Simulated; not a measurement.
# Cl on Mg(0001): change of the work function, part 2 of 3

Wanted: Δφ(θ) for Cl/Mg(0001), starting from the fcc site.

Plane-wave DFT, PBE, built-in PAW.

So far, work function, upper face (eV): step 2 (the clean slab) 3.74; step 3 (37 atoms, coverage 0.111 ML, cell 3x3) 3.92; step 4 (17 atoms, coverage 0.25 ML, cell 2x2) 4.09.

### 5. Adsorbate added, k-mesh 6×6×1, coverage 0.5 ML

System of this step: Cl/Mg(0001). The cell holds 18 atoms: 16 Mg and 2 Cl. Its edges and angles: a = 6.420 Å, b = 6.420 Å, c = 27.556 Å, α = 90.0°, β = 90.0°, γ = 60.0°. Vacuum lies along c.

input.yaml reads:

```yaml
crystal:
  lattice:
    - [6.4199999999, 0.0, 0.0]
    - [3.21, 5.5598830922, 0.0]
    - [0.0, 0.0, 27.5560474471]
  atoms:
    - { symbol: Mg, position: [0.3333333333, 0.3333333333, 0.326607073] }
    - { symbol: Mg, position: [0.0, 0.0, 0.421196836] }
    - { symbol: Mg, position: [0.3333333333, 0.3333333333, 0.5149781918] }
    - { symbol: Mg, position: [0.0, 0.0, 0.6097518427] }
    - { symbol: Mg, position: [0.3333333333, 0.8333333333, 0.326607073] }
    - { symbol: Mg, position: [0.0, 0.5, 0.421196836] }
    - { symbol: Mg, position: [0.3333333333, 0.8333333333, 0.5149781918] }
    - { symbol: Mg, position: [0.0, 0.5, 0.6097518427] }
    - { symbol: Mg, position: [0.8333333333, 0.3333333333, 0.326607073] }
    - { symbol: Mg, position: [0.5, 0.0, 0.421196836] }
    - { symbol: Mg, position: [0.8333333333, 0.3333333333, 0.5149781918] }
    - { symbol: Mg, position: [0.5, 0.0, 0.6097518427] }
    - { symbol: Mg, position: [0.8333333333, 0.8333333333, 0.326607073] }
    - { symbol: Mg, position: [0.5, 0.5, 0.421196836] }
    - { symbol: Mg, position: [0.8333333333, 0.8333333333, 0.5149781918] }
    - { symbol: Mg, position: [0.5, 0.5, 0.6097518427] }
    - { symbol: Cl, position: [0.1666666667, 0.1666666667, 0.673392927] }
    - { symbol: Cl, position: [0.6666666667, 0.1666666667, 0.673392927] }
kpoints:
  mp_grid: { grid: [6, 6, 1] }
hamiltonian:
  xc: pbe
scf:
  occupations: { method: fermi_dirac, width: 0.1 }
  convergence: { dr2_threshold: 1.0e-08 }
efield:
  axis: 3
  dipole_correction: true
  ramp_position: 0.97
  ramp_width: 0.06
relax:
  f_tol: 0.02
  max_steps: 60
  constraints: [{ sites: [0, 1, 4, 5, 8, 9, 12, 13] }]
output:
  bader: true
  dos: { projected: true, e_range: [-8, 4] }
  write_potential: true
  write_density: true
  volumetric_format: npy
```

Started as:

```console
$ dft run input.yaml --threads 4 --pin off --max-ram 12288MiB --backend cpu --events-out ev --progress --plain --runs-dir out
```

Run time: 2.1 min. Hardware: 4 threads of Arm Neoverse V2, shared host; peak memory 2.8 GiB; 8.2 min of CPU time.

The steps of the relaxation:

```
step  energy less that of the first step (eV)  largest force component (eV/Å)
   1                                   0.0000                          0.2318
   2                                  -0.0466                          0.1794
   3                                  -0.0610                          0.0408
   4                                  -0.0639                          0.0196
```

The run keeps the 4 symmetry operations that it works with, so distortions that break them were not tested.

The atoms that moved most (Å):

```
atom     dx      dy      dz  length
Cl18  0.000   0.091  -0.103   0.137
Cl17  0.000   0.091  -0.103   0.137
 Mg8  0.000   0.013  -0.128   0.128
Mg16  0.000   0.013  -0.128   0.128
 Mg4  0.000  -0.091   0.041   0.100
Mg12  0.000  -0.091   0.041   0.100
 Mg3  0.000  -0.027  -0.006   0.028
Mg11  0.000  -0.027  -0.006   0.028
```

Final coordinates:

```xyz
18
Lattice="6.4200 0.0000 0.0000 3.2100 5.5599 0.0000 0.0000 0.0000 27.5560" Properties=species:S:1:pos:R:3
Mg    3.2100    1.8533    9.0000
Mg    0.0000    0.0000   11.6065
Mg    3.2100    1.8259   14.1851
Mg    0.0000   -0.0913   16.8435
Mg    4.8150    4.6332    9.0000
Mg    1.6050    2.7799   11.6065
Mg    4.8150    4.6529   14.1799
Mg    1.6050    2.7934   16.6746
Mg    6.4200    1.8533    9.0000
Mg    3.2100    0.0000   11.6065
Mg    6.4200    1.8259   14.1851
Mg    3.2100   -0.0913   16.8435
Mg    8.0250    4.6332    9.0000
Mg    4.8150    2.7799   11.6065
Mg    8.0250    4.6529   14.1799
Mg    4.8150    2.7934   16.6746
Cl    1.6050    1.0179   18.4535
Cl    4.8150    1.0179   18.4535
```

The relaxation took 4 steps and lowered the energy by 0.064 eV; the largest force on the free atoms ends at 0.020 eV/Å.

The covered face has 4.30 eV, +0.56 eV against the clean one; the bare back face has moved by -0.02 eV, a measure of how thin the slab is.

### 6. The covered slab, k-mesh 11×11×1, coverage 1 ML

System of this step: Cl/Mg(0001). The cell holds 5 atoms: 4 Mg and 1 Cl. Its edges and angles: a = 3.210 Å, b = 3.210 Å, c = 27.556 Å, α = 90.0°, β = 90.0°, γ = 60.0°. Vacuum lies along c.

input.yaml, the sections that differ from step 5:

```yaml
crystal:
  lattice:
    - [3.21, 0.0, 0.0]
    - [1.605, 2.7799415461, 0.0]
    - [0.0, 0.0, 27.5560474471]
  atoms:
    - { symbol: Mg, position: [0.6666666667, 0.6666666667, 0.326607073] }
    - { symbol: Mg, position: [0.0, 0.0, 0.421196836] }
    - { symbol: Mg, position: [0.6666666667, 0.6666666667, 0.5149781918] }
    - { symbol: Mg, position: [0.0, 0.0, 0.6097518427] }
    - { symbol: Cl, position: [0.3333333333, 0.3333333333, 0.673392927] }
kpoints:
  mp_grid: { grid: [11, 11, 1] }
relax:
  f_tol: 0.02
  max_steps: 60
  constraints: [{ sites: [0, 1] }]
output:
  bader: true
  write_potential: true
  write_density: true
  volumetric_format: npy
# hamiltonian, scf, efield: as in step 5
```

Elapsed: 11 s, on 4 threads; peak memory 0.51 GiB; 42 s of CPU time.

The steps of the relaxation:

```
step  energy less that of the first step (eV)  largest force component (eV/Å)
   1                                   0.0000                          1.2933
   2                                  -0.1277                          0.1069
   3                                  -0.1292                          0.0089
```

Forces are held to the 6 operations that the run works with; a distortion that breaks them can't arise in this run.

The atoms that moved most (Å):

```
atom     dx     dy      dz  length
 Cl5  0.000  0.000  -0.247   0.247
 Mg4  0.000  0.000  -0.062   0.062
 Mg3  0.000  0.000  -0.009   0.009
```

Final coordinates:

```xyz
5
Lattice="3.2100 0.0000 0.0000 1.6050 2.7799 0.0000 0.0000 0.0000 27.5560" Properties=species:S:1:pos:R:3
Mg    3.2100    1.8533    9.0000
Mg    0.0000    0.0000   11.6065
Mg    3.2100    1.8533   14.1820
Mg    0.0000    0.0000   16.7400
Cl    1.6050    0.9266   18.3086
```

Running mean over 2.60652 Å of the planar mean; the ramp of the sawtooth is left out. Table of electron's electrostatic potential energy less the Fermi level by z:

```
z (Å)  electron's electrostatic potential energy less the Fermi level (eV)
    4                                                                 3.67
    5                                                                 3.66
    6                                                                 3.53
    7                                                                 2.51
    8                                                                -2.15
    9                                                                -4.06
   10                                                                -4.08
   11                                                                -4.08
   12                                                                -4.10
   13                                                                -4.25
   14                                                                -4.09
   15                                                                -4.27
   16                                                                -4.49
   17                                                                -6.74
   18                                                                -5.99
   19                                                                -1.45
   20                                                                 3.34
   21                                                                 4.74
   22                                                                 4.79
   23                                                                 4.79
   24                                                                 4.79
```

The relaxation took 3 steps and lowered the energy by 0.13 eV; the largest force on the free atoms ends at 0.0089 eV/Å.

The covered face has 4.79 eV, +1.05 eV against the clean one; the bare back face has moved by -0.07 eV, a measure of how thin the slab is.

### 7. Work function against coverage

This step: plane-wave DFT, PBE, built-in PAW; work function against coverage.

The runs are now put side by side.

This step gave:

- work function of the clean face: 3.740 eV
- largest change of the work function: 1.047 eV

The work function of the covered face by coverage:

```
coverage (adsorbates/nm²)  work function of the covered face (eV)
                     0.00                                    3.74
                     1.25                                    3.92
                     2.80                                    4.09
                     5.60                                    4.30
                    11.21                                    4.79
```

The dipole per adsorbate comes from the change of the cell's dipole. Coverage, by row:

```
coverage (1/nm²)  coverage (ML)  work function (eV)  change (eV)  dipole per adsorbate, positive end outwards (debye)  mean height of the added atoms over the highest substrate atom (Å)
           1.245         0.1111               3.916       0.1761                                                -0.32                                                               1.728
           2.802           0.25               4.094       0.3539                                               -0.326                                                               1.734
           5.603            0.5                 4.3         0.56                                               -0.274                                                                1.61
           11.21              1               4.787        1.047                                               -0.264                                                               1.569
```

### 8. The slab at 0.25 ML, atoms frozen

This step: plane-wave DFT, PBE, built-in PAW.

System of this step: Cl/Mg(0001). The cell holds 17 atoms: 16 Mg and 1 Cl. Cell: a = 6.420 Å, b = 6.420 Å, c = 27.556 Å, α = 90.0°, β = 90.0°, γ = 60.0°. Vacuum lies along c.

To see where the charge goes, the covered slab, the bare substrate and the adsorbate layer are each run at the same frozen positions and on the same grid.

input.yaml reads:

```yaml
crystal:
  lattice:
    - [6.4199999999, 0.0, 0.0]
    - [3.21, 5.5598830922, 0.0]
    - [0.0, 0.0, 27.5560474471]
  atoms:
    - { symbol: Mg, position: [0.3333333333, 0.3333333333, 0.326607073] }
    - { symbol: Mg, position: [0.0, 0.0, 0.421196836] }
    - { symbol: Mg, position: [0.3316197634, 0.3316197634, 0.5158998954] }
    - { symbol: Mg, position: [-0.004671977, -0.004671977, 0.6116532868] }
    - { symbol: Mg, position: [0.3333333333, 0.8333333333, 0.326607073] }
    - { symbol: Mg, position: [0.0, 0.5, 0.421196836] }
    - { symbol: Mg, position: [0.3316197634, 0.8367604733, 0.5158998954] }
    - { symbol: Mg, position: [-0.004671977, 0.5093439541, 0.6116532868] }
    - { symbol: Mg, position: [0.8333333333, 0.3333333333, 0.326607073] }
    - { symbol: Mg, position: [0.5, 0.0, 0.421196836] }
    - { symbol: Mg, position: [0.8367604733, 0.3316197634, 0.5158998954] }
    - { symbol: Mg, position: [0.5093439541, -0.004671977, 0.6116532868] }
    - { symbol: Mg, position: [0.8333333333, 0.8333333333, 0.326607073] }
    - { symbol: Mg, position: [0.5, 0.5, 0.421196836] }
    - { symbol: Mg, position: [0.8333333333, 0.8333333333, 0.5142679893] }
    - { symbol: Mg, position: [0.5, 0.5, 0.6054473993] }
    - { symbol: Cl, position: [0.1666666667, 0.1666666667, 0.6745617367] }
kpoints:
  mp_grid: { grid: [6, 6, 1] }
hamiltonian:
  xc: pbe
scf:
  occupations: { method: fermi_dirac, width: 0.1 }
  convergence: { dr2_threshold: 1.0e-08 }
efield:
  axis: 3
  dipole_correction: true
  ramp_position: 0.97
  ramp_width: 0.06
output:
  write_potential: true
  write_density: true
  volumetric_format: npy
```

The job ended after 18 s (4 threads; peak memory 2.3 GiB).

Numbers from this step:

```yaml
energy_at_zero_smearing: -31860.3908 eV
work_function_upper_face: 4.094 eV
work_function_lower_face: 3.750 eV
dipole_along_the_normal: -0.06783 e·Å
step_between_the_vacuum_levels: 0.3439 eV
```

The work function of the upper face is 4.09 eV.

### 9. The substrate of the 0.25 ML cell alone

System of this step: Cl/Mg(0001), substrate alone, atoms held. The cell holds 16 atoms: 16 Mg. Cell: a = 6.420 Å, b = 6.420 Å, c = 27.556 Å, α = 90.0°, β = 90.0°, γ = 60.0°. Vacuum lies along c.

The second part, atoms unmoved.

Edit input.yaml of step 8 so:

```diff
@@ -22,3 +22,2 @@
     - { symbol: Mg, position: [0.5, 0.5, 0.6054473993] }
-    - { symbol: Cl, position: [0.1666666667, 0.1666666667, 0.6745617367] }
 kpoints:
```

It took 16 s on 4 threads; peak memory 2.1 GiB.

This step gave:

| Property | Result |
| --- | --- |
| energy at zero smearing | -30778.2760 eV |
| work function, upper face | 3.787 eV |
| dipole along the normal | 7.79e-4 e·Å |

The work function of the upper face is 3.79 eV.

### 10. The adsorbate layer of the 0.25 ML cell alone

System of this step: Cl/Mg(0001), adsorbate layer alone, atoms held. The cell holds 1 atom: 1 Cl. Its edges and angles: a = 6.420 Å, b = 6.420 Å, c = 27.556 Å, α = 90.0°, β = 90.0°, γ = 60.0°. Vacuum lies along c.

The third part; a free layer of atoms may carry a moment, so spin is on.

input.yaml, the sections that differ from step 9:

```yaml
crystal:
  lattice:
    - [6.4199999999, 0.0, 0.0]
    - [3.21, 5.5598830922, 0.0]
    - [0.0, 0.0, 27.5560474471]
  atoms:
    - { symbol: Cl, position: [0.1666666667, 0.1666666667, 0.6745617367], spin: 1.0 }
magnetization:
  spin_polarized: true
# kpoints, hamiltonian, scf, efield, output: as in step 9
```

The job ended after 5.7 s (4 threads; peak memory 1 GiB).

Numbers from this step:

- energy at zero smearing: -1078.0056 eV
- total moment: 0.9995 μB
- site moments: 0.9988 μB
- work function, upper face: 8.052 eV
- dipole along the normal: 3.15e-7 e·Å

Site moment by atom:

```
atom  site moment (μB)
 Cl1             0.999
```

The free layer carries a moment of 1.0 μB a cell.

### 11. Where the charge went at 0.25 ML

This step: plane-wave DFT, PBE, built-in PAW; density difference on adsorption.

The densities of the parts are taken from that of the whole and averaged over planes; the first moment of what is left gives the step in the potential.

Numbers from this step:

| Property | Result |
| --- | --- |
| largest charge moved | -0.002332 e/Å² |
| potential step from the moved charge | 0.3486 eV |

The electron density difference oscillates, so the rows of the table below give means over windows of 1 Å about each position, cut where the curve ends. Its maxima inside the range that stand out by 2 % of the span (Å: e/Å³): 9.3: 2.1e-4, 13.3: 5.5e-4, 15.9: 0.00226, 18.1: 0.00263, 19.1: 8.3e-4. Its minima: 12.2: -2.1e-4, 14.6: -0.00115, 17.1: -0.00463, 18.8: 4.9e-4.

Planar mean, whole system less its parts. The electron density difference by z; means over each step:

```
z (Å)  electron density difference (e/Å³)
    4                             -4.9e-9
    5                             -1.1e-6
    6                             -1.1e-5
    7                             -6.3e-5
    8                             -6.1e-5
    9                              1.8e-4
   10                              3.3e-5
   11                             -4.2e-5
   12                             -1.7e-4
   13                              2.9e-4
   14                             -2.0e-4
   15                             -2.6e-4
   16                             0.00149
   17                            -0.00328
   18                             0.00145
   19                              7.0e-4
   20                             -2.3e-5
   21                             -2.2e-5
   22                             -2.5e-6
   23                             -2.7e-7
```

(Part 2 of 3 ends here.)

[Logs are printed without paths, hosts, clocks, repeated set-up lines and the standing remarks that a program may print on its own settings, such as how far it seeks lower states.]

[Hosts, paths, dates, database ids (printed as entryN), source tags and the programs' standing remarks are cut or masked in the printed files.]

[Maps of the electrostatic potential energy from the program leave out the sawtooth potential of an applied field or a dipole correction, so their vacuum need not be flat; planar profiles and work functions include it.]
